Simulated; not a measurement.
## Quasiparticle gap of SnS2 (2H monolayer)

Aim: the quasiparticle gap of SnS2 (2H monolayer), starting from PBE.

Program: an electronic-structure code. Level of theory: PBE, then G0W0 on it, plane waves, PAW. Results are calculated unless marked as measured.

Report form: the programs' logs are mostly left out.

## Step 1: The starting structure

The cell holds 3 atoms: 1 Sn and 2 S. Its edges and angles: a = 3.240 Å, b = 3.240 Å, c = 33.500 Å, α = 90.0°, β = 90.0°, γ = 120.0°. Vacuum lies along c.

The start is a generated structure, not a measured one. The Coulomb interaction is cut off across the vacuum.

## Step 2: Relaxation

A relaxation at this level of theory: leftover forces would pass straight into the levels.

This step: DFT, PBE, plane waves, PAW; PAW set soft_1.

input.yaml

```yaml
crystal:
  lattice:
    - [3.23988938, 0.0, 0.0]
    - [-1.61994469, 2.8058265085, 0.0]
    - [0.0, 0.0, 33.5]
  atoms:
    - { symbol: Sn, position: [0.3333333333, 0.6666666667, 0.5] }
    - { symbol: S, position: [0.6666666667, 0.3333333333, 0.547214277] }
    - { symbol: S, position: [0.6666666667, 0.3333333333, 0.452785723] }
  periodic: [true, true, false]
kpoints:
  mp_grid: { grid: [9, 9, 1] }
hamiltonian:
  xc: pbe
  pseudopotentials: { kind: paw, paw: { folder: soft_1 } }
scf:
  occupations: { method: fermi_dirac, width: 0.02 }
relax:
  f_tol: 0.01
  max_steps: 100
  cell: {}
```

Launch:

```bash
$ dft run input.yaml --threads 4 --pin off --max-ram 17510MiB --backend cpu --events-out ev --progress --plain --runs-dir out
```

Elapsed: 15 s, on 4 threads of Arm Neoverse V1, shared host; peak memory 0.57 GiB; 56 s of CPU time.

The steps of the relaxation:

| step | energy less that of the first step (eV) | largest force component (eV/Å) | volume (Å³) |
| --- | --- | --- | --- |
| 1 | 0.0000 | 1.7702 | 304.53 |
| 2 | -0.9249 | 0.0224 | 334.93 |
| 3 | -1.1592 | 1.0916 | 366.86 |
| 4 | -1.2458 | 0.1397 | 374.27 |
| 5 | -1.2496 | 0.0244 | 378.63 |
| 6 | -1.2496 | 0.0004 | 378.54 |
| 7* | -1.2540 | 0.0003 | 378.54 |
| 8 | -1.2540 | 0.0001 | 379.01 |
| 9* | -1.2541 | 0.0001 | 379.01 |

Relaxation steps marked * repeat the geometry before them on a plane-wave basis chosen anew for their cell, so energy and pressure can jump there.

Forces are held to the 12 operations that the run works with; a distortion that breaks them can't arise in this run.

| cell as run | before | after | change |
| --- | --- | --- | --- |
| a (Å) | 3.240 | 3.614 | +11.6 % |
| b (Å) | 3.240 | 3.614 | +11.6 % |

The atoms that moved most (Å, along periodic axes as changes of fractional coordinates times the final cell, across vacuum about the mean position):

| atom | dx | dy | dz | length |
| --- | --- | --- | --- | --- |
| S2 | 0.000 | 0.000 | 0.034 | 0.034 |
| S3 | 0.000 | 0.000 | -0.034 | 0.034 |

The relaxed structure:

```cif
data_structure
_symmetry_space_group_name_H-M 'P 1'
_symmetry_Int_Tables_number 1
_cell_length_a 3.6144
_cell_length_b 3.6144
_cell_length_c 33.5000
_cell_angle_alpha 90.000
_cell_angle_beta 90.000
_cell_angle_gamma 120.000
_cell_volume 379.01
loop_
_atom_site_label
_atom_site_type_symbol
_atom_site_fract_x
_atom_site_fract_y
_atom_site_fract_z
_atom_site_occupancy
Sn1 Sn 0.33333 0.66667 0.50000 1
S2 S 0.66667 0.33333 0.54823 1
S3 S 0.66667 0.33333 0.45177 1
```

## Step 3: Bands along the symmetry lines

The cheap functional maps the bands first; the places of the edges decide which points the dearer methods must see.

The cell differs from the one that the last finished run ended in (c 33.500 → 29.700 Å).

input.yaml

```yaml
crystal:
  lattice:
    - [3.614401902, 0.0, 0.0]
    - [-1.807200951, 3.1301638666, 0.0]
    - [0.0, 0.0, 29.7]
  atoms:
    - { symbol: Sn, position: [0.3333333333, 0.6666666667, 0.5] }
    - { symbol: S, position: [0.6666666667, 0.3333333333, 0.5544052191] }
    - { symbol: S, position: [0.6666666667, 0.3333333333, 0.4455947809] }
  periodic: [true, true, false]
kpoints:
  mp_grid: { grid: [6, 6, 1] }
  band_path:
    path:
      - [0, 0, 0]
      - [0.5, 0, 0]
      - [0.3333333333333, 0.3333333333333, 0]
      - [0, 0, 0]
    npoints: 10
hamiltonian:
  xc: pbe
  pseudopotentials: { kind: paw, paw: { folder: soft_1 } }
scf:
  occupations: { method: fermi_dirac, width: 0.02 }
  n_extra_bands: 5
output:
  eigenvalues: true
  forces: true
  stress: true
  write_density: true
  write_potential: true
  elf: true
  volumetric_format: npy
```

Wall time 3.8 s (4 threads); peak memory 0.54 GiB.

This step gave:

| Item | Value |
| --- | --- |
| filled bands | 13 |
| gap | 0.7794 eV |
| valence top at | Γ |
| conduction bottom at | M |
| least direct gap | 1.065 eV |
| cell height | 29.70 Å |
| thickness between outer atoms | 3.232 Å |
| ionisation potential (top face) | 6.420 eV |
| electron affinity (top face) | 5.640 eV |

The gap is indirect, with the least direct gap 0.29 eV higher.

The electronic bands at the labelled points (eV, zero at the top of the highest nominally filled band):

| point | band 10 | band 11 | band 12 | band 13 | band 14 | band 15 | band 16 | band 17 |
| --- | --- | --- | --- | --- | --- | --- | --- | --- |
| Γ | -0.77 | -0.77 | 0.00 | 0.00 | 1.09 | 4.57 | 5.04 | 5.04 |
| halfway | -2.34 | -1.60 | -0.81 | -0.33 | 1.77 | 3.62 | 5.65 | 5.73 |
| M | -3.62 | -2.22 | -0.62 | -0.29 | 0.78 | 2.81 | 4.82 | 5.70 |
| halfway | -3.74 | -3.03 | -1.42 | -0.22 | 1.32 | 3.24 | 5.72 | 5.85 |
| K | -3.52 | -3.13 | -2.15 | -0.15 | 1.62 | 2.96 | 6.69 | 6.95 |
| halfway | -2.59 | -2.40 | -0.82 | -0.60 | 2.04 | 3.99 | 5.02 | 6.14 |
| Γ | -0.77 | -0.77 | 0.00 | 0.00 | 1.09 | 4.57 | 5.04 | 5.04 |

Electrostatic potential energy in the ca plane at fractional y = 0.333, with atoms of S within 0.2 Å of it. With pseudopotentials it is smooth inside the atoms' cores, unlike the true potential.

Ten even steps from '0' (-44 eV) to '9' (0 eV), each cell a mean:
```
99999999999999999986678888886679999999999999
99999999999999999851026888840027999999999999
99999999999999999720104898710105999999999999
99999999999999999830005898720006999999999999
99999999999999999963247888863258999999999999
99999999999999999998888877888889999999999999
99999999999999999999988766789999999999999999
99999999999999999999988656789999999999999999
99999999999999999999988777888999999999999999
```
Columns run along c (16.0 Å, from fractional 0.20 to 0.74 of the cell; values clipped at the 3rd and 97th percentile), rows up along a (3.6 Å). Atoms in or near the plane, at fractional coordinates: S at (0.55, 0.67), S at (0.45, 0.67).

Valence density in the ca plane at fractional y = 0.333, with atoms of S within 0.2 Å of it. It is the smooth field of the valence electrons, not physical close to the nuclei.

Ten even steps from '0' (0.0 e/Å³) to '9' (1.1 e/Å³), each cell a mean:
```
00000000000000000135653211245542000000000000
00000000000000000379996211489985100000000000
00000000000000001497497312496497200000000000
00000000000000001498697312498796200000000000
00000000000000000257874211368863100000000000
00000000000000000013332222233321000000000000
00000000000000000000111222211100000000000000
00000000000000000000011232211000000000000000
00000000000000000001122222222110000000000000
```
Columns run along c (16.0 Å, from fractional 0.20 to 0.74 of the cell), rows up along a (3.6 Å). Atoms in or near the plane, at fractional coordinates: S at (0.55, 0.67), S at (0.45, 0.67).

## Step 4: The quasiparticle correction

G0W0 replaces the xc potential by the self-energy, built once from these orbitals. Only a window of levels is corrected, while the sums run over the empty bands that the input names. This step takes PAW set soft_1 files.

This step: G0W0 on PBE, plane waves, PAW; PAW set soft_1.

input.yaml, the sections that differ from step 3:

```yaml
kpoints:
  mp_grid: { grid: [6, 6, 1] }
scf:
  occupations: { method: fixed }
  convergence: { dr2_threshold: 1.0e-10 }
gw:
  n_empty_bands: 651
  ecut_chi: 90.0
  qp_bands: [v2, c2]
  qp_kpoints: band_edges
  screening: { model: contour_deformation }
# crystal, hamiltonian: as in step 3
# output: removed
```

Wall time 10 min (4 threads); peak memory 7.5 GiB; 40 min of CPU time.

Numbers from this step:

```yaml
bands_summed: 664
plane_waves_in_the_screening_matrix: 639
q_points_in_the_mesh: 36
g0w0_gap_on_the_mesh: 1.963 eV
k_of_the_valence_top: 0, 0, 0
k_of_the_conduction_bottom: 0, -0.5, 0
starting_gap_on_the_mesh: 0.7794 eV
z_at_the_valence_top: 0.7086
z_at_the_conduction_bottom: 0.7382
least_direct_g0w0_gap_on_the_computed_points: 2.234 eV
```

The gap on the mesh goes from 0.78 eV to 1.96 eV, a correction of +1.18 eV. Between the two edge states, bare exchange in place of the xc potential would open the gap by 5.68 eV, and correlation takes back 4.49 eV.

Limits: finite bands, cutoff and mesh; coarse mesh for a sheet; no spin-orbit coupling. v1 is the top filled band, c1 the lowest empty one. The levels before and after the correction (eV, zero at the valence-band top of each column):

|  | conduction bottom | valence top |
| --- | --- | --- |
| Kohn-Sham | 0.78 | 0.00 |
| G0W0 | 1.96 | 0.00 |

|  | level | occupation | energy (eV) |
| --- | --- | --- | --- |
| Kohn-Sham | Γ v2-v1 | 2 | 0.000 |
| Kohn-Sham | Γ c1 | 0 | 1.095 |
| Kohn-Sham | Γ c2 | 0 | 4.574 |
| Kohn-Sham | (0 -0.5 0) v2 | 2 | -0.619 |
| Kohn-Sham | (0 -0.5 0) v1 | 2 | -0.286 |
| Kohn-Sham | (0 -0.5 0) c1 | 0 | 0.779 |
| Kohn-Sham | (0 -0.5 0) c2 | 0 | 2.810 |
| G0W0 | Γ v2-v1 | 2 | 0.000 |
| G0W0 | Γ c1 | 0 | 2.234 |
| G0W0 | Γ c2 | 0 | 5.678 |
| G0W0 | (0 -0.5 0) v2 | 2 | -0.649 |
| G0W0 | (0 -0.5 0) v1 | 2 | -0.408 |
| G0W0 | (0 -0.5 0) c1 | 0 | 1.963 |
| G0W0 | (0 -0.5 0) c2 | 0 | 3.861 |

How the two edges are built up, in eV (the quasiparticle level is the starting level plus Σx plus Σc less Vxc):

| run | edge | start | Σx | Σc | Vxc | Z | QP |
| --- | --- | --- | --- | --- | --- | --- | --- |
| G0W0 | valence top | -6.42 | -17.99 | 1.63 | -15.78 | 0.71 | -7.00 |
| G0W0 | conduction bottom | -5.64 | -10.86 | -2.86 | -14.32 | 0.74 | -5.04 |

## Step 5: What spin-orbit coupling does to the gap

Spin-orbit coupling can split or shift the edges; a non-collinear run measures by how much.

This step: DFT, PBE with spin-orbit coupling, plane waves, PAW; PAW set soft_1.

input.yaml

```yaml
crystal:
  lattice:
    - [3.614401902, 0.0, 0.0]
    - [-1.807200951, 3.1301638666, 0.0]
    - [0.0, 0.0, 29.7]
  atoms:
    - { symbol: Sn, position: [0.3333333333, 0.6666666667, 0.5] }
    - { symbol: S, position: [0.6666666667, 0.3333333333, 0.5544052191] }
    - { symbol: S, position: [0.6666666667, 0.3333333333, 0.4455947809] }
  periodic: [true, true, false]
kpoints:
  mp_grid: { grid: [9, 9, 1] }
  band_path:
    path:
      - [0, 0, 0]
      - [0.5, 0, 0]
      - [0.3333333333333, 0.3333333333333, 0]
      - [0, 0, 0]
    npoints: 10
hamiltonian:
  xc: pbe
  pseudopotentials: { kind: paw_fr, paw: { folder: soft_1 } }
scf:
  occupations: { method: fermi_dirac, width: 0.02 }
  n_extra_bands: 10
magnetization:
  noncollinear: true
  spin_orbit: true
output:
  eigenvalues: true
  forces: true
  stress: true
  write_density: true
  write_potential: true
  elf: true
  volumetric_format: npy
```

The job ended after 32 s (4 threads; peak memory 1.2 GiB; 2 min of CPU time).

Numbers from this step:

```
filled bands                    : 26
gap                             : 0.7519 eV
valence top at                  : Γ
conduction bottom at            : M
least direct gap                : 1.068 eV
cell height                     : 29.70 Å
thickness between outer atoms   : 3.232 Å
ionisation potential (top face) : 6.390 eV
electron affinity (top face)    : 5.638 eV
```

The gap stands −0.03 eV against PBE.

With spin-orbit coupling the PBE gap goes from 0.779 eV to 0.752 eV, a change of −0.028 eV, read at the same corners and edge points and on the mesh. Added to the G0W0 gap, 1.963 eV, it gives 1.935 eV.

## Step 6: Results

| Quantity | Value |
| --- | --- |
| PBE gap | 0.78 eV, indirect |
| G0W0 gap on the mesh | 1.96 eV, from k = Γ to k = (0.000, -0.500, 0.000) |
| with the spin-orbit change | 1.94 eV |
| GW settings | 6×6×1 mesh, 651 empty bands, screening to 90 eV, PAW set soft_1 files |
| known limits | not at the basis limit; coarse mesh for a sheet |

**Reading.** G0W0 changes the gap by +1.18 eV, from 0.78 eV to 1.96 eV on the mesh: the valence edge shifts by −0.58 eV and the conduction edge by +0.60 eV on the run's own scale; in a sheet such absolute shifts are far from their band limit. Z is 0.71 and 0.74 at the edges, as usual for well-defined quasiparticles. The GW step took 10 min, about 162 times the 3.8 s of the PBE step. Bands and cutoff are finite, so the gap is not at the basis limit. The miss can reach some tenths of an eV and take either sign; the mesh is an error of its own. The mesh in the plane is coarse for a sheet; gap and any exciton binding can still move on denser ones.

[Paths, hosts, dates, memory and timing lines, banners, echoed tables and standing remarks are left out of the program output.]

[Logs are printed without paths, hosts, clocks, repeated set-up lines and the standing remarks that a program may print on its own settings, such as how far it seeks lower states.]

[Runs of the session that timed out or met a known fault of the program may be left out.]

[Cells called generated may have been cut or substituted from an entry of the Crystallography Open Database or the Materials Project.]

[Hosts, paths, dates, database ids (printed as entryN), source tags and the programs' standing remarks are cut or masked in the printed files.]
